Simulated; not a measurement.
# KRbLi2S2 (built on the sites of a database entry of KLiS): phonons and vibrational spectra

Aim: the vibrations of KRbLi2S2 (built on the sites of a database entry of KLiS), their spectra, and whether the structure is stable.

Main program and level: unnamed code; DFT LDA, scalar-relativistic, plane waves, PAW.

The structure was built from a prototype and need not be the compound's stable phase.

## 1. Starting point

It takes space group P-3m1 (No. 164, trigonal). Conventional cell: a = 5.403 Å, b = 5.403 Å, c = 8.874 Å, α = 90.00°, β = 90.00°, γ = 120.00°. Rb has 6 S at 3.83 Å and 6 Li at 3.83 Å nearest. Nearest to K lie 6 Li at 3.83 Å and 6 S at 3.83 Å. Nearest to Li lie 3 S at 3.12 Å. Nearest to S lie 3 Li at 3.12 Å and 3 K at 3.83 Å and 3 Rb at 3.83 Å. Farther neighbours and most contacts between anions are not listed.

## 2. Relaxation, k-mesh 6×6×4

Harmonic phonons are second derivatives at a point where the forces vanish, and they are wanted at zero stress, so atoms and cell are relaxed first.

The input, input.yaml:

```yaml
crystal:
  lattice:
    - [5.40332, 0.0, 0.0]
    - [-2.70166, 4.67941, 0.0]
    - [0.0, 0.0, 8.87395]
  atoms:
    - { symbol: Rb, position: [0.0, 0.0, 0.0] }
    - { symbol: K, position: [0.0, 0.0, 0.5] }
    - { symbol: Li, position: [0.6666666667, 0.3333333333, 0.25] }
    - { symbol: Li, position: [0.3333333333, 0.6666666667, 0.75] }
    - { symbol: S, position: [0.3333333333, 0.6666666667, 0.25] }
    - { symbol: S, position: [0.6666666667, 0.3333333333, 0.75] }
kpoints:
  mp_grid: { grid: [6, 6, 4] }
hamiltonian:
  xc: lda
scf:
  occupations: { method: gaussian, width: 0.02 }
output:
  forces: true
  stress: true
  eigenvalues: true
relax:
  adjacent_minimum: "off"
  f_tol: 0.005
  max_steps: 80
  cell: { stress_tol: 0.05 }
```

Launch:

```
$ dft run input.yaml --threads 8 --pin off --max-ram 14336MiB --backend cpu --events-out ev --progress --plain --runs-dir out
```

Numbers of over 12 decimals in the logs are rounded to 6 here.

What it wrote:

```text
Engine: dft, x86_64-unknown-linux-gnu
Pseudopotentials: kind: paw
Pseudopotential: Rb, paw, valence charge 9, recommended cutoff 420 eV (normal), Rb.paw
Pseudopotential: K, paw, valence charge 9, recommended cutoff 420 eV (normal), K.paw
Pseudopotential: Li, paw, valence charge 3, recommended cutoff 420 eV (normal), Li.paw
Pseudopotential: S, paw, valence charge 6, recommended cutoff 420 eV (normal), S.paw
Functional definition: SPW92
  exchange = slater_x
  correlation = pw_c
Crystal: 6 atoms, lattice volume = 224.372 Å³
Basis set: ecut = 420 eV, 4343 PW (Γ)
Bands: 24, of which v1, the nominal top of the filled ones, is band 18 counted from 1 (17 counted from 0)
Symmetry: 12 space group operations
Space group: P-3m1 (ITA 164), of the structure as read, at distance tolerance 6.1e-5 Å
k-points: 24 of 144
Non-local potential: Rb, projectors of the file, l = 0: 3, l = 1: 2, l = 2: 2
Non-local potential: K, projectors of the file, l = 0: 3, l = 1: 2, l = 2: 2
Non-local potential: Li, projectors of the file, l = 0: 3, l = 1: 2, l = 2: 1
Non-local potential: S, projectors of the file, l = 0: 2, l = 1: 2, l = 2: 2
PAW form: soft (Blöchl's): semilocal exchange-correlation on the pseudo side does not see the compensation charge
PAW frozen core: Rb, regenerated for the run's functional, and the local potential with it (the file was generated under x = pbe(κ = 0.804, μ = 0.219515), c = pbe(β = 0.066725))
PAW frozen core: K, regenerated for the run's functional, and the local potential with it (the file was generated under x = pbe(κ = 0.804, μ = 0.219515), c = pbe(β = 0.066725))
PAW frozen core: S, regenerated for the run's functional, and the local potential with it (the file was generated under x = pbe(κ = 0.804, μ = 0.219515), c = pbe(β = 0.066725))
PAW one-centre angular grid: Rb, 110 points (default); XC on 64 Gauss nodes
PAW one-centre angular grid: K, 110 points (default); XC on 64 Gauss nodes
PAW one-centre angular grid: Li, 110 points (default); XC on 64 Gauss nodes
PAW one-centre angular grid: S, 110 points (default); XC on 64 Gauss nodes
Initial density: superposition of atomic densities (neutral atoms: chi_scale 0, normalization atom), corrected by the library's trained network
Initial wavefunctions: pseudopotential atomic-orbital guess
Functional: x = slater, c = lda
SCF iter   1: F=—  HF=-6813.309527 eV  |F-HF|=—  |Δ(HF+E_count)|=         —  Δρ=4.73e-3  dr2=7.59e-2  ethr=1.77e-3  ⟨swp⟩=7.4  Hψ=2989  notcnv=0
preconditioner: auto → Resta (q_TF=auto, 2.011 Å⁻¹)  ε∞=2.8  [insulator: Δε(μ)=0.880 eV  Ē_g=8.737 eV  σ=0.020 eV  W_gap=1.00  n_scr=34 (ndim 8)  ℏωp=11.6 eV  f_vac=0.000  D(μ)=0.00/eV (n_scr^D=0)  ε∞_Penn≈2.8]
SCF iter   2: F=—  HF=-6813.287112 eV  |F-HF|=—  |Δ(HF+E_count)|=   2.24e-2  Δρ=2.22e-3  dr2=7.03e-3  ethr=2.11e-4  ⟨swp⟩=2.4  Hψ=1070  notcnv=0  defer=29
SCF iter   3: F=—  HF=-6813.284128 eV  |F-HF|=—  |Δ(HF+E_count)|=   2.98e-3  Δρ=7.42e-4  dr2=1.90e-3  ethr=1.95e-5  ⟨swp⟩=2.0  Hψ=1074  notcnv=0  defer=37
SCF iter   4: F=—  HF=-6813.283701 eV  |F-HF|=—  |Δ(HF+E_count)|=   4.26e-4  Δρ=1.38e-4  dr2=6.50e-5  ethr=5.27e-6  ⟨swp⟩=2.0  Hψ=689  notcnv=0  defer=37
SCF iter   5: F=—  HF=-6813.283765 eV  |F-HF|=—  |Δ(HF+E_count)|=   6.43e-5  Δρ=2.19e-5  dr2=1.55e-6  ethr=1.81e-7  ⟨swp⟩=2.2  Hψ=975  notcnv=0  defer=37
SCF iter   6: F=-6813.283766 eV  HF=-6813.283766 eV  |F-HF|=2.98e-8  |Δ(HF+E_count)|=   6.50e-7  Δρ=4.96e-6  dr2=7.10e-8  ethr=2.78e-10  ⟨swp⟩=8.5  Hψ=3127  notcnv=0
SCF 1 converged in 6 iterations: F = -6813.283766 eV  dr2 = 7.10e-8
  greatest PAW one-centre occupation: 1.000 electrons in one spin orbital (limit 2), on the Li atom at site 3 (counted from 0), in its partial waves of l = 0
relax step   1: F+E_penalty+E_count = -6813.28376608 eV  Δ(F+E_penalty+E_count) = +0.000e0 eV  max|allowed force component| = 3.502e-2 eV/Å  Δτ_max = 0.0000 Å  P = -5.920 GPa  Ω = 224.372 Å³  (6 SCF iters, dr2 threshold 1.00e-7 eV, accepted)
Crystal: 6 atoms, lattice volume = 199.765 Å³
Basis set: ecut = 420 eV, 3875 PW (Γ)
Initial density: handed on by an earlier stage of this run
Initial wavefunctions: those handed on with the density
iter 1 solved again at ethr=5.45e-5 eV; its pass at ethr=3.10e-3 eV (dr2=1.96e-2 eV) is discarded
SCF iter   1: F=—  HF=-6814.359360 eV  |F-HF|=—  |Δ(HF+E_count)|=         —  Δρ=2.17e-3  dr2=2.04e-2  ethr=5.45e-5  ⟨swp⟩=2.3  Hψ=3850  notcnv=0
preconditioner: auto → Resta (q_TF=auto, 2.050 Å⁻¹)  ε∞=2.6  [insulator: Δε(μ)=1.291 eV  Ē_g=10.838 eV  σ=0.020 eV  W_gap=1.00  n_scr=34 (ndim 8)  ℏωp=13.9 eV  f_vac=0.000  D(μ)=0.00/eV (n_scr^D=0)  ε∞_Penn≈2.6]
SCF iter   2: F=—  HF=-6814.355316 eV  |F-HF|=—  |Δ(HF+E_count)|=   4.04e-3  Δρ=9.28e-4  dr2=2.97e-3  ethr=5.45e-5  ⟨swp⟩=2.0  Hψ=856  notcnv=0
SCF iter   3: F=—  HF=-6814.355083 eV  |F-HF|=—  |Δ(HF+E_count)|=   2.33e-4  Δρ=4.77e-4  dr2=9.66e-4  ethr=8.25e-6  ⟨swp⟩=1.5  Hψ=602  notcnv=0
SCF iter   4: F=—  HF=-6814.355110 eV  |F-HF|=—  |Δ(HF+E_count)|=   2.68e-5  Δρ=9.69e-5  dr2=4.32e-5  ethr=2.68e-6  ⟨swp⟩=2.8  Hψ=904  notcnv=0
SCF iter   5: F=—  HF=-6814.355155 eV  |F-HF|=—  |Δ(HF+E_count)|=   4.52e-5  Δρ=2.19e-5  dr2=1.58e-6  ethr=1.20e-7  ⟨swp⟩=2.0  Hψ=731  notcnv=0
SCF iter   6: F=-6814.355155 eV  HF=-6814.355155 eV  |F-HF|=8.84e-8  |Δ(HF+E_count)|=   2.06e-7  Δρ=7.44e-6  dr2=1.76e-7  ethr=1.67e-9  ⟨swp⟩=6.8  Hψ=2694  notcnv=0
SCF 2 converged in 6 iterations: F = -6814.355155 eV  dr2 = 1.76e-7
relax step   2: F+E_penalty+E_count = -6814.35515465 eV  Δ(F+E_penalty+E_count) = -1.071e0 eV  max|allowed force component| = 4.398e-2 eV/Å  Δτ_max = 0.0089 Å  P = -6.007 GPa  Ω = 199.765 Å³  energy of the carried Pulay correction = +4.560e-4 eV  (6 SCF iters, dr2 threshold 6.00e-7 eV, accepted)
Crystal: 6 atoms, lattice volume = 177.012 Å³
Basis set: ecut = 420 eV, 3443 PW (Γ)
iter 1 solved again at ethr=4.10e-5 eV; its pass at ethr=3.10e-3 eV (dr2=1.47e-2 eV) is discarded
SCF iter   1: F=—  HF=-6815.335704 eV  |F-HF|=—  |Δ(HF+E_count)|=         —  Δρ=2.14e-3  dr2=1.52e-2  ethr=4.10e-5  ⟨swp⟩=2.4  Hψ=3969  notcnv=0
preconditioner: auto → Resta (q_TF=auto, 2.092 Å⁻¹)  ε∞=2.8  [insulator: Δε(μ)=1.745 eV  Ē_g=11.114 eV  σ=0.020 eV  W_gap=1.00  n_scr=34 (ndim 8)  ℏωp=14.8 eV  f_vac=0.000  D(μ)=0.00/eV (n_scr^D=0)  ε∞_Penn≈2.8]
SCF iter   2: F=—  HF=-6815.332888 eV  |F-HF|=—  |Δ(HF+E_count)|=   2.82e-3  Δρ=1.03e-3  dr2=3.41e-3  ethr=4.10e-5  ⟨swp⟩=2.0  Hψ=849  notcnv=0
SCF iter   3: F=—  HF=-6815.332498 eV  |F-HF|=—  |Δ(HF+E_count)|=   3.90e-4  Δρ=4.16e-4  dr2=6.82e-4  ethr=9.47e-6  ⟨swp⟩=2.2  Hψ=828  notcnv=0
SCF iter   4: F=—  HF=-6815.332465 eV  |F-HF|=—  |Δ(HF+E_count)|=   3.36e-5  Δρ=7.90e-5  dr2=2.10e-5  ethr=1.89e-6  ⟨swp⟩=2.2  Hψ=737  notcnv=0
SCF iter   5: F=—  HF=-6815.332519 eV  |F-HF|=—  |Δ(HF+E_count)|=   5.45e-5  Δρ=1.36e-5  dr2=6.79e-7  ethr=5.82e-8  ⟨swp⟩=2.0  Hψ=717  notcnv=0
SCF iter   6: F=-6815.332519 eV  HF=-6815.332519 eV  |F-HF|=1.90e-8  |Δ(HF+E_count)|=   1.42e-8  Δρ=4.14e-6  dr2=5.70e-8  ethr=1.67e-9  ⟨swp⟩=6.1  Hψ=2635  notcnv=0
SCF 3 converged in 6 iterations: F = -6815.332519 eV  dr2 = 5.70e-8
relax step   3: F+E_penalty+E_count = -6815.33251916 eV  Δ(F+E_penalty+E_count) = -9.774e-1 eV  max|allowed force component| = 6.354e-2 eV/Å  Δτ_max = 0.0121 Å  P = -5.625 GPa  Ω = 177.012 Å³  energy of the carried Pulay correction = +9.277e-4 eV  (6 SCF iters, dr2 threshold 6.00e-7 eV, accepted)
[...]
relax step   4: F+E_penalty+E_count = -6816.13698239 eV  Δ(F+E_penalty+E_count) = -8.045e-1 eV  max|allowed force component| = 8.587e-2 eV/Å  Δτ_max = 0.0180 Å  P = -4.390 GPa  Ω = 156.335 Å³  energy of the carried Pulay correction = +1.405e-3 eV  (6 SCF iters, dr2 threshold 6.00e-7 eV, accepted)
[...]
relax step   5: F+E_penalty+E_count = -6816.65078034 eV  Δ(F+E_penalty+E_count) = -5.138e-1 eV  max|allowed force component| = 9.165e-2 eV/Å  Δτ_max = 0.0360 Å  P = -1.817 GPa  Ω = 138.264 Å³  energy of the carried Pulay correction = +1.867e-3 eV  (6 SCF iters, dr2 threshold 6.00e-7 eV, accepted)
[...]
relax step   6: F+E_penalty+E_count = -6816.77246370 eV  Δ(F+E_penalty+E_count) = -1.217e-1 eV  max|allowed force component| = 1.422e-1 eV/Å  Δτ_max = 0.1268 Å  P = +1.722 GPa  Ω = 125.912 Å³  energy of the carried Pulay correction = +2.210e-3 eV  (6 SCF iters, dr2 threshold 6.00e-7 eV, accepted)
[...]
relax step   7: F+E_penalty+E_count = -6816.75665747 eV  Δ(F+E_penalty+E_count) = +1.581e-2 eV  max|allowed force component| = 4.318e-1 eV/Å  Δτ_max = 0.1837 Å  P = +0.274 GPa  Ω = 132.512 Å³  energy of the carried Pulay correction = +2.024e-3 eV  (6 SCF iters, dr2 threshold 6.00e-7 eV, rejected (line search))
[...]
relax step   8: F+E_penalty+E_count = -6816.81287144 eV  Δ(F+E_penalty+E_count) = -4.041e-2 eV  max|allowed force component| = 5.260e-2 eV/Å  Δτ_max = 0.0609 Å  P = -0.315 GPa  Ω = 133.276 Å³  energy of the carried Pulay correction = +2.003e-3 eV  (8 SCF iters, accepted)
[...]
relax step   9: F+E_penalty+E_count = -6816.81604592 eV  Δ(F+E_penalty+E_count) = -3.174e-3 eV  max|allowed force component| = 2.651e-3 eV/Å  Δτ_max = 0.0161 Å  P = -0.021 GPa  Ω = 132.311 Å³  energy of the carried Pulay correction = +2.030e-3 eV  (5 SCF iters, dr2 threshold 5.15e-7 eV, accepted)
Initial wavefunctions: pseudopotential atomic-orbital guess (no wavefunctions were taken with the density)
iter 1 solved again at ethr=1.24e-7 eV; its pass at ethr=3.10e-3 eV (dr2=4.46e-5 eV) is discarded
SCF iter   1: F=—  HF=-6816.814464 eV  |F-HF|=—  |Δ(HF+E_count)|=         —  Δρ=1.72e-4  dr2=3.63e-6  ethr=1.24e-7  ⟨swp⟩=3.9  Hψ=4756  notcnv=0
preconditioner: auto → Resta (q_TF=auto, 2.196 Å⁻¹)  ε∞=3.1  [insulator: Δε(μ)=2.624 eV  Ē_g=11.916 eV  σ=0.020 eV  W_gap=1.00  n_scr=24 (ndim 8)  ℏωp=17.1 eV  f_vac=0.002  D(μ)=0.00/eV (n_scr^D=0)  ε∞_Penn≈3.1]
SCF iter   2: F=—  HF=-6816.814466 eV  |F-HF|=—  |Δ(HF+E_count)|=   2.58e-6  Δρ=8.83e-5  dr2=9.74e-7  ethr=1.01e-8  ⟨swp⟩=1.1  Hψ=612  notcnv=0
SCF iter   3: F=—  HF=-6816.814468 eV  |F-HF|=—  |Δ(HF+E_count)|=   1.30e-6  Δρ=5.70e-6  dr2=3.45e-8  ethr=2.71e-9  ⟨swp⟩=1.8  Hψ=880  notcnv=0
SCF iter   4: F=—  HF=-6816.814468 eV  |F-HF|=—  |Δ(HF+E_count)|=   8.82e-9  Δρ=1.00e-6  dr2=8.20e-10  ethr=9.57e-11  ⟨swp⟩=2.0  Hψ=732  notcnv=0
SCF iter   5: F=-6816.814468 eV  HF=-6816.814468 eV  |F-HF|=1.82e-12  |Δ(HF+E_count)|=  9.28e-11  Δρ=1.62e-7  dr2=3.57e-11  ethr=1.00e-12  ⟨swp⟩=5.1  Hψ=2227  notcnv=0
SCF 10 converged in 5 iterations: F = -6816.814468 eV  dr2 = 3.57e-11
relax step  10: F+E_penalty+E_count = -6816.81446759 eV  Δ(F+E_penalty+E_count) = +1.578e-3 eV  max|allowed force component| = 2.619e-3 eV/Å  Δτ_max = 0.0000 Å  P = -0.022 GPa  Ω = 132.311 Å³  stress off target by 3.30e-2 GPa  SCF on the basis re-selected at this cell (its energy is not comparable with the rows above)  (5 SCF iters)
basis re-selected at this cell: Δ(F+E_penalty+E_count) = +1.578e-3 eV, ΔP = -0.002 GPa vs the last step (what re-selecting the basis moved, of the pressure what is left beyond the Pulay correction that the steps carried, after the strain that the cell walked since its last selection, with what the two solves' SCF thresholds leave and, on support functions, any second-order correction that the steps lacked; it is no measure of the basis error at this ecutwfc). The dense FFT grid was sized anew with the basis: this SCF ran on 30×30×60 points, the steps before it on 40×40×60, so part of this shift can come from that change (see relax.cell in the input reference). [rest of the remark cut]
SCF converged after 5 iterations
Free energy (F): -6816.814468 eV
Harris-Foulkes:  -6816.814468 eV  (|F-HF|=1.82e-12)
Internal energy: -6816.814468 eV  (E = F + TS)
E sigma→0 (E₀):  -6816.814468 eV
Fermi energy:    4.946037 eV
--- Per-component energies (eV) ---
  E_band       = -334.725472
  E_kinetic    = 709.727143
  E_local      = -1505.224617  (includes V_loc(G=0)·N_el)
  E_nonlocal   = 185.759330
  E_hartree    = 443.404041
  E_xc         = -479.055296
  E_vxc        = -507.353898  (∫ρ·V_xc dr)
  E_paw        = -4441.111074  (= ΣΔE_a)
  E_vpaw       = -104.441523  (= ΣTr[D̂ρ^β])
  E_aug_tail   = 0.000027  (compensation charges beyond the density's cutoff)
  E_ewald      = -1731.149176
  E_core_change = 0.835154  (= ΣΔE_core)
  E_smearing   = -0.000000  (= −TS)
  E_closure    = 0.000000  (closes the sum)
  Σ components = -6816.814468   (vs F -6816.814468, Δ=0.00e0)
--- Forces (eV/Å), atoms counted from 1 ---
  atom   1  Rb     0.00000000    -0.00000000     0.00000000
  atom   2  K      0.00000000    -0.00000000     0.00000000
  atom   3  Li     0.00000000    -0.00000000    -0.00113186
  atom   4  Li     0.00000000     0.00000000     0.00113186
  atom   5  S     -0.00000000    -0.00000000    -0.00261891
  atom   6  S     -0.00000000     0.00000000     0.00261891
  max |Σ_I F_I| component: 1.85e-17 eV/Å
--- Stress (GPa, compression-positive) ---
       -0.033001      -0.000000       0.000000
        0.000000      -0.033001       0.000000
        0.000000       0.000000      -0.000764
  P = ⅓ Tr σ = -0.0223 GPa (-0.223 kbar)
--- Band table (eV; the first three rows and the last of 24) ---
  k-point 0: bands = [... 14 lower, 3.4042, 3.4042, 3.6340, 3.6340, 6.2580, 8.6208, 9.2758, 9.3155, ... 2 higher]
  k-point 1: bands = [... 14 lower, 3.4350, 3.4350, 3.5991, 3.5991, 6.7143, 8.6142, 8.9264, 9.4250, ... 2 higher]
  k-point 2: bands = [... 14 lower, 3.4981, 3.4981, 3.5319, 3.5319, 7.4526, 8.0062, 8.9886, 9.2508, ... 2 higher]
  k-point 23: bands = [... 14 lower, 2.4135, 2.4135, 3.1515, 3.1515, 7.7223, 7.7223, 9.9107, 9.9107, ... 2 higher]
--- Relaxed structure (9 steps of the walk, 8 accepted, 1 SCFs on fresh bases) ---
  F+E_penalty+E_count = -6816.81446759 eV   max|allowed force component| = 2.619e-3 eV/Å   (the final SCF, on the basis selected at the relaxed cell)
  cell:  # Å, volume = 132.3114 Å³
    - [4.125967, 0, 0]
    - [-2.062984, 3.573192, 0]
    - [0, 0, 8.974597]
  atoms:
    - { symbol: Rb, position: [0, 0, -5.294383464076147e-19] }
    - { symbol: K, position: [0, 0, 0.500000] }
    - { symbol: Li, position: [0.666667, 0.333333, 0.263804] }
    - { symbol: Li, position: [0.333333, 0.666667, 0.736196] }
    - { symbol: S, position: [0.333333, 0.666667, 0.261419] }
    - { symbol: S, position: [0.666667, 0.333333, 0.738581] }
```

Run time: 7.1 s. Hardware: 8 threads of Intel Xeon Platinum 8559C (Emerald Rapids), shared host; peak memory 0.77 GiB.

Step by step:

| step | energy less that of the first step (eV) | largest force component (eV/Å) | pressure (GPa) | volume (Å³) |
| --- | --- | --- | --- | --- |
| 1 | 0.0000 | 0.0350 | -5.92 | 224.37 |
| 2 | -1.0714 | 0.0440 | -6.01 | 199.76 |
| 3 | -2.0488 | 0.0635 | -5.62 | 177.01 |
| 4 | -2.8532 | 0.0859 | -4.39 | 156.33 |
| 5 | -3.3670 | 0.0917 | -1.82 | 138.26 |
| 6 | -3.4887 | 0.1422 | 1.72 | 125.91 |
| 7 | -3.4729 | 0.4318 | 0.27 | 132.51 |
| 8 | -3.5291 | 0.0526 | -0.32 | 133.28 |
| 9 | -3.5323 | 0.0027 | -0.02 | 132.31 |
| 10* | -3.5307 | 0.0026 | -0.02 | 132.31 |

Relaxation steps marked * repeat the geometry before them on a plane-wave basis chosen anew for their cell, so energy and pressure can jump there. Relaxation step 7 was tried and not accepted.

The run keeps the 12 symmetry operations that it works with, so distortions that break them were not tested.

| cell as run | before | after | change |
| --- | --- | --- | --- |
| a (Å) | 5.403 | 4.126 | -23.6 % |
| b (Å) | 5.403 | 4.126 | -23.6 % |
| c (Å) | 8.874 | 8.975 | +1.1 % |
| volume (Å³/atom) | 37.40 | 22.05 | -41.0 % |

The atoms that moved most (Å, as changes of fractional coordinates times the final cell):

| atom | dx | dy | dz | length |
| --- | --- | --- | --- | --- |
| Li3 | 0.000 | 0.000 | 0.124 | 0.124 |
| Li4 | 0.000 | 0.000 | -0.124 | 0.124 |
| S5 | 0.000 | 0.000 | 0.102 | 0.102 |
| S6 | 0.000 | 0.000 | -0.102 | 0.102 |

The relaxed structure:

```xyz
6
Lattice="4.1260 0.0000 0.0000 -2.0630 3.5732 0.0000 0.0000 0.0000 8.9746" Properties=species:S:1:pos:R:3 pbc="T T T"
Rb    0.0000    0.0000    0.0000
K     0.0000    0.0000    4.4873
Li    2.0630    1.1911    2.3675
Li    0.0000    2.3821    6.6071
S     0.0000    2.3821    2.3461
S     2.0630    1.1911    6.6285
```

This step gave:

```
pressure           : -0.02226 GPa
gap on the k-mesh  : 2.624 eV
volume per atom    : 22.05 Å³
direct gap on mesh : 2.624 eV
```

In this step the volume went from 37.40 to 22.05 Å³/atom.

## 3. Relaxation, k-mesh 6×6×2

The relaxation is repeated from its end, on the mesh and smearing that suit the cell and gap now reached.

The input, input.yaml:

```yaml
crystal:
  lattice:
    - [4.1259671251, 0.0, 0.0]
    - [-2.0629835625, 3.5731923455, 0.0]
    - [0.0, 0.0, 8.9745972185]
  atoms:
    - { symbol: Rb, position: [0.0, 0.0, 0.0] }
    - { symbol: K, position: [0.0, 0.0, 0.5] }
    - { symbol: Li, position: [0.6666666667, 0.3333333333, 0.2638040844] }
    - { symbol: Li, position: [0.3333333333, 0.6666666667, 0.7361959156] }
    - { symbol: S, position: [0.3333333333, 0.6666666667, 0.2614194197] }
    - { symbol: S, position: [0.6666666667, 0.3333333333, 0.7385805803] }
kpoints:
  mp_grid: { grid: [6, 6, 2] }
hamiltonian:
  xc: lda
scf:
  occupations: { method: gaussian, width: 0.02 }
output:
  forces: true
  stress: true
  eigenvalues: true
  write_density: true
  write_potential: true
  elf: true
  volumetric_format: npy
relax:
  adjacent_minimum: "off"
  f_tol: 0.005
  max_steps: 80
  cell: { stress_tol: 0.05 }
```

What it wrote:

```text
[...]
Crystal: 6 atoms, lattice volume = 132.311 Å³
Basis set: ecut = 420 eV, 2549 PW (Γ)
Bands: 24, of which v1, the nominal top of the filled ones, is band 18 counted from 1 (17 counted from 0)
Symmetry: 12 space group operations
[...]
k-points: 14 of 72
[...]
cell:  # Å, volume = 132.3114 Å³
    - [4.125967, -2.8867600446904214e-11, 0.0]
    - [-2.062984, 3.573192, 0.0]
    - [0.0, 0.0, 8.9745972185]
  atoms:
    - { symbol: Rb, position: [0.0, 0.0, 0.0] }
    - { symbol: K, position: [0.0, 0.0, 0.5] }
    - { symbol: Li, position: [0.666667, 0.333333, 0.2638040844] }
    - { symbol: Li, position: [0.333333, 0.666667, 0.7361959156] }
    - { symbol: S, position: [0.333333, 0.666667, 0.2614194197] }
    - { symbol: S, position: [0.666667, 0.333333, 0.7385805803] }
[key lines of the parts left out:]
SCF converged after 4 iterations
Free energy (F): -6816.813808 eV
Fermi energy:    4.946302 eV
P = ⅓ Tr σ = -0.0218 GPa (-0.218 kbar)
```

Elapsed: 0.75 s, on 8 threads; peak memory 0.57 GiB; 4 s of CPU time.

Little changed from the start: no atom moved by 0.005 Å and no cell edge by 0.1 %.

Numbers from this step:

```
pressure : -0.02177 GPa
```

In this step the volume went from 22.05 to 22.05 Å³/atom.

[end of part 1 of 3]

[Logs are printed without paths, hosts, clocks, repeated set-up lines and the standing remarks that a program may print on its own settings, such as how far it seeks lower states.]

[Hosts, paths, dates, database ids (printed as entryN), source tags and the programs' standing remarks are cut or masked in the printed files.]
